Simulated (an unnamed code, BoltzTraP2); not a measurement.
# Strain and the band edges of LuAlAs2 (invented, CuAu-ordered zincblende type)

Wanted: volume and shear deformation potentials of LuAlAs2 (invented, CuAu-ordered zincblende type), with elastic constants from the same runs. The cell was relaxed beforehand at this level; its volume lies 19.8 % under that of the starting entry.

Main program and level: unnamed code; DFT LDA, scalar-relativistic, plane waves, PAW.

### Step 1. The structure

It takes space group P-4m2 (No. 115, tetragonal). The conventional cell has a = 4.111 Å, b = 4.111 Å, c = 6.145 Å, α = 90.00°, β = 90.00°, γ = 90.00°. Nearest to Al lie 4 As at 2.47 Å. Lu has 4 As at 2.67 Å nearest. Nearest to As lie 2 Al at 2.47 Å and 2 Lu at 2.67 Å. Farther neighbours are not listed.

### Step 2. Tight relaxation

The runs that follow take small differences, which need a base closer to rest than an ordinary relaxation gives.

Contents of input.yaml:

```yaml
crystal:
  lattice:
    - [4.1113566891, 0.0, 0.0]
    - [0.0, 4.1113566891, 0.0]
    - [0.0, 0.0, 6.1445980501]
  atoms:
    - { symbol: Al, position: [0.0, 0.0, 0.0] }
    - { symbol: Lu, position: [0.5, 0.5, 0.5] }
    - { symbol: As, position: [0.0, 0.5, 0.2222631635] }
    - { symbol: As, position: [0.5, 0.0, 0.7777368365] }
kpoints:
  mp_grid: { grid: [8, 8, 6] }
hamiltonian:
  xc: lda
scf:
  occupations: { method: fixed }
output:
  forces: true
  stress: true
  eigenvalues: true
relax:
  adjacent_minimum: "off"
  f_tol: 0.001
  max_steps: 60
  cell: { stress_tol: 0.01 }
```

Command:

```console
> dft run input.yaml --threads 2 --pin off --max-ram 5120MiB --backend cpu --events-out ev --progress --plain --runs-dir out
```

Numbers of over 12 decimals in the logs are rounded to 6 here.

The log of the run:

```text
Engine: dft, aarch64-unknown-linux-gnu
Pseudopotentials: kind: paw
Pseudopotential: Al, paw, valence charge 3, recommended cutoff 420 eV (normal), Al.paw
Pseudopotential: Lu, paw, valence charge 25, recommended cutoff 420 eV (normal), Lu.paw
Pseudopotential: As, paw, valence charge 15, recommended cutoff 420 eV (normal), As.paw
Functional definition: SPW92
  exchange = slater_x
[...]
F+E_penalty+E_count = -24555.45590027 eV   max|allowed force component| = 1.499e-5 eV/Å   (the final SCF, on the basis selected at the relaxed cell)
  cell:  # Å, volume = 103.8753 Å³
    - [4.111565, 0, 0]
    - [0, 4.111565, 0]
    - [0, 0, 6.144661]
  atoms:
    - { symbol: Al, position: [0, 0, 0] }
    - { symbol: Lu, position: [0.5, 0.5, 0.500000] }
    - { symbol: As, position: [0, 0.5, 0.222229] }
    - { symbol: As, position: [0.5, 0, 0.777771] }
[key lines of the parts left out:]
SCF converged after 10 iterations
Free energy (F): -24555.455900 eV
Fermi energy:    7.692008 eV
P = ⅓ Tr σ = 0.0000 GPa (0.000 kbar)
```

The job ended after 52 s (2 threads of Arm Neoverse V2, shared host; peak memory 0.47 GiB).

Little changed from the start: no atom moved by 0.005 Å and no cell edge by 0.1 %.

Numbers from this step:

```yaml
free_energy: -24555.4559 eV
pressure: 1.84e-5 GPa
energy_per_atom: -6138.8640 eV
volume_per_atom: 25.97 Å³
vbm_k: 0, 0, -0.5
cbm_k: -0.5, -0.5, 0
gap_on_the_ground_state_mesh: 0.6697 eV
direct_gap_on_the_ground_state_mesh: 0.9179 eV
```

### Step 3. Curvature at the band edges

The curvature is taken from levels at small steps around each extremum, in 13 directions and at two step lengths.

Contents of input.yaml:

```yaml
crystal:
  lattice:
    - [4.1115649413, 0.0, 0.0]
    - [0.0, 4.1115649413, 0.0]
    - [0.0, 0.0, 6.1446608562]
  atoms:
    - { symbol: Al, position: [0.0, 0.0, 0.0] }
    - { symbol: Lu, position: [0.5, 0.5, 0.5] }
    - { symbol: As, position: [0.0, 0.5, 0.2222290139] }
    - { symbol: As, position: [0.5, 0.0, 0.7777709861] }
kpoints:
  mp_grid: { grid: [8, 8, 6] }
hamiltonian:
  xc: lda
scf:
  occupations: { method: gaussian, width: 0.01 }
  n_extra_bands: 10
output:
  eigenvalues: true
  eigenstates:
    kpoints:
      - [-0.5, -0.5, 0.0]
      - [-0.494764993, -0.5, 0.0]
      - [-0.5, -0.494764993, 0.0]
      - [-0.5, -0.5, 0.007823625]
      - [-0.496298291, -0.496298291, 0.0]
      - [-0.496298291, -0.503701709, 0.0]
      - [-0.496298291, -0.5, 0.005532138]
      - [-0.496298291, -0.5, -0.005532138]
      [... 257 more points cut here ...]
checkpoint:
  read: start.run
  write: ck
  compress: false
  write_wavefunctions: false
  write_every: 100000
```

The log of the run:

```text
[...]
Crystal: 4 atoms, lattice volume = 103.875 Å³
Basis set: ecut = 420 eV, 2053 PW (Γ)
Bands: 39, of which v1, the nominal top of the filled ones, is band 29 counted from 1 (28 counted from 0)
Symmetry: 8 space group operations
[...]
k-points: 60 of 384 (time reversal used)
[...]
--- Band table (eV; the first three rows and the last of 60) ---
  k-point 0: bands = [... 25 lower, 6.2696, 6.7857, 7.1121, 7.1121, 8.5612, 8.8400, 10.7553, 11.6365, ... 6 higher]
  k-point 1: bands = [... 25 lower, 6.1616, 6.4316, 7.2785, 7.2785, 8.7468, 9.1306, 11.0109, 11.6436, ... 6 higher]
  k-point 2: bands = [... 25 lower, 6.0072, 6.0072, 7.5603, 7.5603, 9.3074, 9.6777, 11.0445, 11.5754, ... 6 higher]
  k-point 59: bands = [... 25 lower, 5.6924, 5.9577, 5.9802, 5.9802, 9.6174, 9.6174, 10.4745, 12.0079, ... 6 higher]
[key lines of the parts left out:]
SCF converged after 3 iterations
Free energy (F): -24555.455900 eV
Fermi energy:    8.026912 eV
```

Elapsed: 49 s, on 2 threads; peak memory 0.71 GiB.

Numbers from this step:

```yaml
gap: 0.6697 eV
least_direct_gap_at_the_extrema: 0.9179 eV
```

Principal masses from central differences at 0.008 and 0.03 1/Å; none where several bands meet, where no mass tensor could be fitted or where the gap at the point is too small for a parabola. Band extrema:

```
      band          point    k1      k2    k3  valleys in the zone  degeneracy  E - E_VBM (eV)  direct gap there (eV)  m1 (m_e)  m2 (m_e)  m3 (m_e)  DOS mass of one valley (m_e)  conductivity mass (m_e)  non-parabolicity (1/eV)
conduction              M  -0.5    -0.5     0                    1           1          0.6697                 0.9179     0.216     0.691     0.691                         0.469                    0.399                        -
conduction              Γ     0       0     0                    1           1          0.8691                  1.449     0.163     0.163     0.658                         0.259                    0.217                        -
conduction  (0,0.38,-0.5)     0  0.3819  -0.5                    4           1           1.568                   1.89       0.2     0.404     0.997                         0.432                    0.354                        -
   valence              Z     0       0  -0.5                    1           2               0                  2.155         -         -         -                             -                        -                        -
   valence              M  -0.5    -0.5     0                    1           1         -0.2482                 0.9179     0.362      5.39      5.39                          2.19                    0.958                        -
```

The refined gap is 0.670 eV, within a few meV of the value on the ground-state mesh. Spin–orbit coupling is left out, and with these heavy atoms it can move the edges and change the masses.

### Step 4. Strained cell: uniform, +0.5 %

Uniform scaling of the cell gives the volume potentials and the stiffness against it.

The cell differs from the one that the last finished run ended in (a 4.112 → 4.132 Å, b 4.112 → 4.132 Å, c 6.145 → 6.175 Å).

Contents of input.yaml:

```yaml
crystal:
  lattice:
    - [4.132122766, 0.0, 0.0]
    - [0.0, 4.132122766, 0.0]
    - [0.0, 0.0, 6.1753841605]
  atoms:
    - { symbol: Al, position: [0.0, 0.0, 0.0] }
    - { symbol: Lu, position: [0.5, 0.5, 0.5] }
    - { symbol: As, position: [0.0, 0.5, 0.2222290139] }
    - { symbol: As, position: [0.5, 0.0, 0.7777709861] }
kpoints:
  mp_grid: { grid: [6, 6, 4] }
hamiltonian:
  xc: lda
scf:
  occupations: { method: gaussian, width: 0.01 }
  n_extra_bands: 8
output:
  forces: true
  stress: true
  eigenvalues: true
  eigenstates: { kpoints: [[0.5, 0.5, 0.0], [0.0, 0.0, 0.0], [0.0, 0.0, 0.5]] }
  write_potential: true
  volumetric_format: npy
relax:
  adjacent_minimum: "off"
  f_tol: 0.002
  max_steps: 30
```

The log of the run:

```text
[...]
k-point 29: bands = [... 25 lower, 5.5262, 5.8159, 5.8248, 5.8248, 9.4481, 9.4481, 10.2868, 11.7900, ... 4 higher]
--- Relaxed structure (3 steps of the walk, 3 accepted, 0 SCFs on fresh bases) ---
  F+E_penalty+E_count = -24555.44608709 eV   max|allowed force component| = 3.896e-5 eV/Å
  atoms:
    - { symbol: Al, position: [0, 0.0, 0.0] }
    - { symbol: Lu, position: [0.5, 0.5, 0.5] }
    - { symbol: As, position: [0, 0.5, 0.222561] }
    - { symbol: As, position: [0.5, 0.0, 0.777439] }
[key lines of the parts left out:]
SCF converged after 4 iterations
Free energy (F): -24555.446087 eV
Fermi energy:    7.851642 eV
P = ⅓ Tr σ = -0.9341 GPa (-9.341 kbar)
```

The job ended after 19 s (2 threads; peak memory 0.4 GiB; 38 s of CPU time).

No atom moved by 0.005 Å in the relaxation.

From the run's Fermi level; bands 1 to 29 are filled. Levels at the listed points:

| k1 | k2 | k3 | band 27 (eV) | band 28 (eV) | band 29 (eV) | band 30 (eV) | band 31 (eV) | band 32 (eV) |
| --- | --- | --- | --- | --- | --- | --- | --- | --- |
| 0.5 | 0.5 | 0 | -2.006 | -2.006 | -0.594 | 0.3414 | 1.351 | 1.351 |
| 0 | 0 | 0 | -1.228 | -0.905 | -0.905 | 0.4953 | 0.8366 | 2.679 |
| 0 | 0 | 0.5 | -2.049 | -0.3415 | -0.3415 | 1.828 | 2.184 | 2.588 |

The pressure is -0.93 GPa.

### Step 5. Strained cell: uniform, -0.5 %

The opposite sign, so that central differences cancel the even orders.

The cell differs from the one that the last finished run ended in (a 4.132 → 4.091 Å, b 4.132 → 4.091 Å, c 6.175 → 6.114 Å).

input.yaml: that of step 4 with these lines changed.

```diff
@@ -2,5 +2,5 @@
   lattice:
-    - [4.132122766, 0.0, 0.0]
-    - [0.0, 4.132122766, 0.0]
-    - [0.0, 0.0, 6.1753841605]
+    - [4.0910071166, 0.0, 0.0]
+    - [0.0, 4.0910071166, 0.0]
+    - [0.0, 0.0, 6.1139375519]
   atoms:
```

The log of the run:

```text
[...]
Crystal: 4 atoms, lattice volume = 102.325 Å³
Basis set: ecut = 420 eV, 1981 PW (Γ)
Bands: 37, of which v1, the nominal top of the filled ones, is band 29 counted from 1 (28 counted from 0)
Symmetry: 8 space group operations
[...]
k-points: 30 of 144 (time reversal used)
[...]
k-point 29: bands = [... 25 lower, 5.8641, 6.1041, 6.1405, 6.1405, 9.7902, 9.7902, 10.6664, 12.2306, ... 4 higher]
--- Relaxed structure (3 steps of the walk, 3 accepted, 0 SCFs on fresh bases) ---
  F+E_penalty+E_count = -24555.44583638 eV   max|allowed force component| = 1.379e-5 eV/Å
  atoms:
    - { symbol: Al, position: [0, 0, 0] }
    - { symbol: Lu, position: [0.5, 0.5, 0.500000] }
    - { symbol: As, position: [0, 0.5, 0.221895] }
    - { symbol: As, position: [0.5, 0, 0.778105] }
[key lines of the parts left out:]
SCF converged after 5 iterations
Free energy (F): -24555.445836 eV
Fermi energy:    8.207149 eV
P = ⅓ Tr σ = 1.0066 GPa (10.066 kbar)
```

Run time: 19 s. Hardware: 2 threads; peak memory 0.4 GiB.

Hardly anything moved in the relaxation; the energy changed by under 0.2 meV an atom.

From the run's Fermi level; bands 1 to 29 are filled. Levels at the listed points:

| k1 | k2 | k3 | band 27 (eV) | band 28 (eV) | band 29 (eV) | band 30 (eV) | band 31 (eV) | band 32 (eV) |
| --- | --- | --- | --- | --- | --- | --- | --- | --- |
| 0.5 | 0.5 | 0 | -2.059 | -2.059 | -0.5706 | 0.3264 | 1.35 | 1.35 |
| 0 | 0 | 0 | -1.255 | -0.9239 | -0.9239 | 0.5714 | 0.7876 | 2.779 |
| 0 | 0 | 0.5 | -2.112 | -0.3265 | -0.3265 | 1.81 | 2.259 | 2.64 |

The pressure is 1.01 GPa.

### Step 6. Strained cell: along x, +0.5 %

A stretch along x gives the potentials and stresses for that axis.

The cell differs from the one that the last finished run ended in (a 4.091 → 4.132 Å, b 4.091 → 4.112 Å, c 6.114 → 6.145 Å).

input.yaml: that of step 5 with these lines changed.

```diff
@@ -2,5 +2,5 @@
   lattice:
-    - [4.0910071166, 0.0, 0.0]
-    - [0.0, 4.0910071166, 0.0]
-    - [0.0, 0.0, 6.1139375519]
+    - [4.132122766, 0.0, 0.0]
+    - [0.0, 4.1115649413, 0.0]
+    - [0.0, 0.0, 6.1446608562]
   atoms:
```

The log of the run:

```text
[...]
Crystal: 4 atoms, lattice volume = 104.395 Å³
Basis set: ecut = 420 eV, 2053 PW (Γ)
Bands: 37, of which v1, the nominal top of the filled ones, is band 29 counted from 1 (28 counted from 0)
Symmetry: 4 space group operations
[...]
k-points: 48 of 144 (time reversal used)
[...]
k-point 47: bands = [... 25 lower, 5.6388, 5.9086, 5.9254, 5.9346, 9.5604, 9.5744, 10.4272, 11.9204, ... 4 higher]
--- Relaxed structure (4 steps of the walk, 3 accepted, 0 SCFs on fresh bases) ---
  F+E_penalty+E_count = -24555.44996426 eV   max|allowed force component| = 1.195e-3 eV/Å
  atoms:
    - { symbol: Al, position: [0.0, 0.0, -0.00024343] }
    - { symbol: Lu, position: [0.5, 0.5, 0.499534] }
    - { symbol: As, position: [0.0, 0.5, 0.222687] }
    - { symbol: As, position: [0.5, 0.0, 0.778022] }
[key lines of the parts left out:]
SCF converged after 4 iterations
Free energy (F): -24555.449964 eV
Fermi energy:    7.978914 eV
P = ⅓ Tr σ = -0.3000 GPa (-3.000 kbar)
```

Run time: 40 s. Hardware: 2 threads; peak memory 0.45 GiB.

Hardly anything moved in the relaxation; the energy changed by under 0.2 meV an atom.

From the run's Fermi level; bands 1 to 29 are filled. Levels at the listed points:

| k1 | k2 | k3 | band 27 (eV) | band 28 (eV) | band 29 (eV) | band 30 (eV) | band 31 (eV) | band 32 (eV) |
| --- | --- | --- | --- | --- | --- | --- | --- | --- |
| 0.5 | 0.5 | 0 | -2.03 | -2.029 | -0.5936 | 0.3347 | 1.336 | 1.342 |
| 0 | 0 | 0 | -1.242 | -0.9443 | -0.906 | 0.5088 | 0.8065 | 2.697 |
| 0 | 0 | 0.5 | -2.066 | -0.3709 | -0.3347 | 1.811 | 2.214 | 2.591 |

### Step 7. Strained cell: along x, -0.5 %

The opposite sign, so that central differences cancel the even orders.

The cell differs from the one that the last finished run ended in (a 4.132 → 4.091 Å).

input.yaml: that of step 6 with these lines changed.

```diff
@@ -2,3 +2,3 @@
   lattice:
-    - [4.132122766, 0.0, 0.0]
+    - [4.0910071166, 0.0, 0.0]
     - [0.0, 4.1115649413, 0.0]
```

The log of the run:

```text
[...]
Crystal: 4 atoms, lattice volume = 103.356 Å³
Basis set: ecut = 420 eV, 2041 PW (Γ)
Bands: 37, of which v1, the nominal top of the filled ones, is band 29 counted from 1 (28 counted from 0)
Symmetry: 4 space group operations
[...]
k-points: 48 of 144 (time reversal used)
[...]
k-point 47: bands = [... 25 lower, 5.7486, 6.0094, 6.0280, 6.0371, 9.6617, 9.6753, 10.5228, 12.0837, ... 4 higher]
--- Relaxed structure (4 steps of the walk, 3 accepted, 0 SCFs on fresh bases) ---
  F+E_penalty+E_count = -24555.44980146 eV   max|allowed force component| = 3.854e-4 eV/Å
  atoms:
    - { symbol: Al, position: [0.0, 0.0, 0.000274899] }
    - { symbol: Lu, position: [0.5, 0.5, 0.500469] }
    - { symbol: As, position: [0.0, 0.5, 0.221748] }
    - { symbol: As, position: [0.5, 0.0, 0.777509] }
[key lines of the parts left out:]
SCF converged after 5 iterations
Free energy (F): -24555.449801 eV
Fermi energy:    8.095703 eV
P = ⅓ Tr σ = 0.3151 GPa (3.151 kbar)
```

The job ended after 39 s (2 threads; peak memory 0.44 GiB).

Hardly anything moved in the relaxation; the energy changed by under 0.2 meV an atom.

From the run's Fermi level; bands 1 to 29 are filled. Levels at the listed points:

| k1 | k2 | k3 | band 27 (eV) | band 28 (eV) | band 29 (eV) | band 30 (eV) | band 31 (eV) | band 32 (eV) |
| --- | --- | --- | --- | --- | --- | --- | --- | --- |
| 0.5 | 0.5 | 0 | -2.054 | -2.053 | -0.5904 | 0.315 | 1.339 | 1.347 |
| 0 | 0 | 0 | -1.259 | -0.9415 | -0.9019 | 0.5372 | 0.8019 | 2.741 |
| 0 | 0 | 0.5 | -2.066 | -0.3528 | -0.315 | 1.807 | 2.212 | 2.605 |

### Step 8. Strained cell: along z, +0.5 %

A stretch along z gives the potentials and stresses for that axis.

The cell differs from the one that the last finished run ended in (a 4.091 → 4.112 Å, c 6.145 → 6.175 Å).

input.yaml: that of step 7 with these lines changed.

```diff
@@ -2,5 +2,5 @@
   lattice:
-    - [4.0910071166, 0.0, 0.0]
+    - [4.1115649413, 0.0, 0.0]
     - [0.0, 4.1115649413, 0.0]
-    - [0.0, 0.0, 6.1446608562]
+    - [0.0, 0.0, 6.1753841605]
   atoms:
```

The log of the run:

```text
[...]
Crystal: 4 atoms, lattice volume = 104.395 Å³
Basis set: ecut = 420 eV, 2053 PW (Γ)
Bands: 37, of which v1, the nominal top of the filled ones, is band 29 counted from 1 (28 counted from 0)
Symmetry: 8 space group operations
[...]
k-points: 30 of 144 (time reversal used)
[...]
k-point 29: bands = [... 25 lower, 5.6348, 5.9156, 5.9259, 5.9259, 9.5483, 9.5483, 10.3811, 11.9513, ... 4 higher]
--- Relaxed structure (3 steps of the walk, 3 accepted, 0 SCFs on fresh bases) ---
  F+E_penalty+E_count = -24555.44973524 eV   max|allowed force component| = 1.405e-6 eV/Å
  atoms:
    - { symbol: Al, position: [0, 0.0, 0.0] }
    - { symbol: Lu, position: [0.5, 0.5, 0.5] }
    - { symbol: As, position: [0, 0.5, 0.222347] }
    - { symbol: As, position: [0.5, 0.0, 0.777653] }
[key lines of the parts left out:]
SCF converged after 4 iterations
Free energy (F): -24555.449735 eV
Fermi energy:    7.966761 eV
P = ⅓ Tr σ = -0.3468 GPa (-3.468 kbar)
```

The job ended after 18 s (2 threads; peak memory 0.4 GiB).

From the run's Fermi level; bands 1 to 29 are filled. Levels at the listed points:

```csv
k1,k2,k3,band 27 (eV),band 28 (eV),band 29 (eV),band 30 (eV),band 31 (eV),band 32 (eV)
0.5,0.5,0,-2.03,-2.03,-0.5907,0.3224,1.355,1.355
0,0,0,-1.244,-0.901,-0.901,0.5243,0.8322,2.723
0,0,0.5,-2.05,-0.3225,-0.3225,1.825,2.185,2.602
```

(Continued in part 2 of 2.)

[Launcher and loader lines and one remark on files are left out of these logs.]

[Logs are printed without paths, hosts, clocks, repeated set-up lines and the standing remarks that a program may print on its own settings, such as how far it seeks lower states.]

[Hosts, paths, dates, database ids (printed as entryN), source tags and the programs' standing remarks are cut or masked in the printed files.]
